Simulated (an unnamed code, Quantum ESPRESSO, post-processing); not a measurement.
# 1T-SbSBr, 1 layer in an electric field, part 2 of 2

Wanted: polarisability and gap of 1T-SbSBr, 1 layer against a perpendicular field.

Quantum ESPRESSO 7.5; plane-wave DFT, PBE, GBRV ultrasoft pseudopotentials; geometry and cross-check by the unnamed code with PAW datasets.

So far. Step 13 (Bands along a path: field 0.3 V/Å): Along this path the valence top lies between K and Γ and the conduction bottom at Γ. Step 14 (Density by pp.x): The density integrates to 28.000 electrons, as the 28 of the input ask.

**17. Polarisability from the dipole between 0 and 0.1 V/A**

This step gave:

- change of slope in the vacuum: 0.10000 eV/Å
- polarisability a cell: 5.549 Å³
- sheet polarisability 4πα/A: 5.055 Å

Change of the potential energy, second field less first against z:

z (Å), change of the potential energy, second field less first (eV) and a bar from the least value:
```
      0.0     -0.368 #######
      0.5     -0.686 
      1.0     -0.636 #
      1.5     -0.586 ##
      2.0     -0.536 ###
      2.5     -0.486 ####
      3.0     -0.436 ######
      3.5     -0.386 #######
      4.0     -0.336 ########
      4.5     -0.287 #########
      5.0     -0.237 ##########
      5.5     -0.187 ###########
      6.0     -0.138 ############
      6.5     -0.092 #############
      7.0     -0.053 ##############
      7.5     -0.027 ###############
      8.0     -0.015 ###############
      8.5     -0.010 ###############
      9.0     -0.007 ###############
      9.5     -0.004 ###############
     10.0      0.000 ###############
     10.5      0.002 ###############
     11.0      0.002 ###############
     11.5      0.005 ###############
     12.0      0.014 ################
     12.5      0.034 ################
     13.0      0.068 #################
     13.5      0.112 ##################
     14.0      0.159 ###################
     14.5      0.208 ####################
     15.0      0.258 #####################
     15.5      0.308 ######################
     16.0      0.358 #######################
     16.5      0.408 ########################
     17.0      0.458 ##########################
     17.5      0.508 ###########################
     18.0      0.558 ############################
     18.5      0.608 #############################
     19.0      0.658 ##############################
     19.5      0.164 ###################
```

**18. Dipole against field**

Table of dipole along the normal, dipole moment by applied field:

```csv
applied field (V/Å),"dipole along the normal, dipole moment (e·Å)"
0.000,0.00885
0.100,0.0474
0.200,0.0859
0.300,0.124
```

**19. Cross-check with the unnamed code: field 0.1 V/Å**

As a check, the same structure is run in the unnamed code.

Level of this step: plane-wave DFT, PBE, unnamed-code PAW (unnamed code).

input.yaml

```yaml
crystal:
  lattice:
    - [3.991053672, 0.0, 0.0]
    - [-1.995526836, 3.4563538679, 0.0]
    - [0.0, 0.0, 19.8017541666]
  atoms:
    - { symbol: Br, position: [0.6666666667, 0.3333333333, 0.4148098698] }
    - { symbol: Sb, position: [0.0, 0.0, 0.5125590104] }
    - { symbol: S, position: [0.3333333333, 0.6666666667, 0.5822481533] }
kpoints:
  mp_grid: { grid: [12, 12, 1] }
hamiltonian:
  xc: pbe
scf:
  occupations: { method: fermi_dirac, width: 0.054 }
  convergence: { dr2_threshold: 1.0e-09 }
efield:
  axis: 3
  dipole_correction: true
  ramp_position: 0.97
  ramp_width: 0.04
  amplitude: 0.1
output:
  write_potential: true
  write_density: true
  volumetric_format: npy
```

Command:

```sh
$ dft run input.yaml --threads 4 --pin off --max-ram 8192MiB --backend cpu --events-out ev --progress --plain --runs-dir out
```

The job ended after 2.8 s (4 threads of AMD EPYC 9R14 (Zen 4), shared host; peak memory 0.55 GiB; 10 s of CPU time).

Read from the output:

```
free energy             : -10170.9282 eV
Fermi energy            : -1.875 eV
gap by band count       : 1.404 eV
dipole along the normal : 0.04713 e·Å
```

At 0.1 V/Å the unnamed code's dipole is 0.0471 e Å against 0.0474 from pw.x.

**20. Cross-check with the unnamed code: field -0.1 V/Å**

input.yaml, as its differences from the input of step 19:

```diff
@@ -21,3 +21,3 @@
   ramp_width: 0.04
-  amplitude: 0.1
+  amplitude: -0.1
 output:
```

Run time: 2.9 s. Hardware: 4 threads; peak memory 0.57 GiB.

Numbers from this step:

* free energy: -10170.9264 eV
* Fermi energy: -1.903 eV
* gap by band count: 1.415 eV
* dipole along the normal: -0.02991 e·Å

**21. Dipole against field, the unnamed code**

Dipole along the normal, dipole moment against applied field:

```csv
applied field (V/Å),"dipole along the normal, dipole moment (e·Å)"
-0.1000,-0.0299
0.0000,0.00863
0.1000,0.0471
```

**22. Self-consistent run, with degauss = 0.05 and conv_thr = 1e-05**

How much does a setting matter? One run is repeated with a change.

Level of this step: plane-wave DFT, PBE, GBRV ultrasoft pseudopotentials (Quantum ESPRESSO 7.5).

f1.w0.in

```
&control
  prefix = 'f1.w0'
  outdir = './out'
  pseudo_dir = './pseudo'
  calculation = 'scf'
  tprnfor = .true.
  tefield = .true.
  dipfield = .true.
/
&system
  ibrav = 0
  nat = 3
  ntyp = 3
  ecutwfc = 40
  ecutrho = 200
  occupations = 'smearing'
  smearing = 'fd'
  degauss = 0.05
  edir = 3
  emaxpos = 0.97
  eopreg = 0.04
  eamp = 0.00194469
/
&electrons
  conv_thr = 1e-05
  mixing_beta = 0.4
  electron_maxstep = 120
  mixing_mode = 'plain'
/
ATOMIC_SPECIES
  Br  79.9040  br_pbe_v1.4.uspp.F.UPF
  Sb  121.7600  sb_pbe_v1.4.uspp.F.UPF
  S   32.0600  s_pbe_v1.4.uspp.F.UPF
CELL_PARAMETERS angstrom
  3.99105367204459 0.00000000000000 -0.00000000000000
  -1.99552683602230 3.45635386785778 -0.00000000000000
  -0.00000000000000 -0.00000000000000 19.80175416660000
ATOMIC_POSITIONS crystal
  Br  0.666666666667 0.333333333333 0.414809869848
  Sb  0.000000000000 -0.000000000000 0.512559010396
  S   0.333333333333 0.666666666667 0.582248153257
K_POINTS automatic
  12 12 1 0 0 0
```

Command:

```sh
$ OMP_NUM_THREADS=1 mpirun -n 4 pw.x -nk 4 -in f1.w0.in > f1.w0.out
```

The changed values were drawn from a wide range, not chosen for quality; the comparison shows what they did here together.

Beside the run it was changed from:

```csv
quantity,this run,unchanged run,difference
dipole along the normal (e·Å),0.04280,0.04739,-0.0046
free energy (eV),-3483.336,-3482.827,-0.51
SCF iterations,8,9,
```

The free energy moves by -1.7e+02 meV an atom.

This run starts from superposed atoms, the unchanged one from a saved density, so their iteration counts don't compare.

The free energy holds the smearing's entropy term, so it moves with degauss by construction.

The physical values in this table move by up to 9.7 %.

**23. By hand**

α = Δp/E = (0.04739 − (0.00885)) e Å / 0.1 V/Å = 0.3854 e Å²/V; times e/(4πε₀) = 14.40 V Å this is 5.549 Å³. With A = 13.794 Å², 4πα/A = 5.055 Å.

**24. Summary of results**

| Quantity | Value |
| --- | --- |
| polarisability along the normal, a cell | 5.55 Å³ |
| sheet polarisability 4πα/A | 5.06 Å |
| dipole without a field | 0.0088 e·Å |
| Kohn-Sham ionisation potential, upper face | 6.15 eV |
| gap along the path at 0 V/Å | 1.37 eV |
| gap along the path at 0.2 V/Å | 1.36 eV |
| gap along the path at 0.3 V/Å | 1.35 eV |

**Reading.** The sheet answers a field with a polarisability of 5.55 Å³ a cell, or 4πα/A = 5.06 Å (PBE, GBRV ultrasoft). In pw.x the dipole follows the field linearly over the range tried. A perfect conductor 5.06 Å thick would screen alike; the outer atoms lie 3.32 Å apart. At 0.1 V/Å the sheet takes 0.506 eV off the potential drop. At 0.2 V/Å the gap along the path goes from 1.37 to 1.36 eV. Quantum ESPRESSO and the unnamed code give 5.549 and 5.547 Å³ for the polarisability (pw.x from 0 and 0.1 V/Å, the unnamed code from ±0.1 V/Å), which agree. The ions stay at their zero-field places, so this is the electrons' response alone. Semilocal gaps are too small, and in strong fields empty levels can belong to the vacuum. Spin-orbit coupling is left out; depending on the atoms that carry the levels of interest, it can split and shift them by tens to hundreds of meV.

[Logs are printed without paths, hosts, clocks, repeated set-up lines and the standing remarks that a program may print on its own settings, such as how far it seeks lower states.]

[Hosts, paths, dates, database ids (printed as entryN), source tags and the programs' standing remarks are cut or masked in the printed files.]

[Maps of the electrostatic potential energy from the unnamed code leave out the sawtooth potential of an applied field or a dipole correction, so their vacuum need not be flat; planar profiles and work functions include it.]
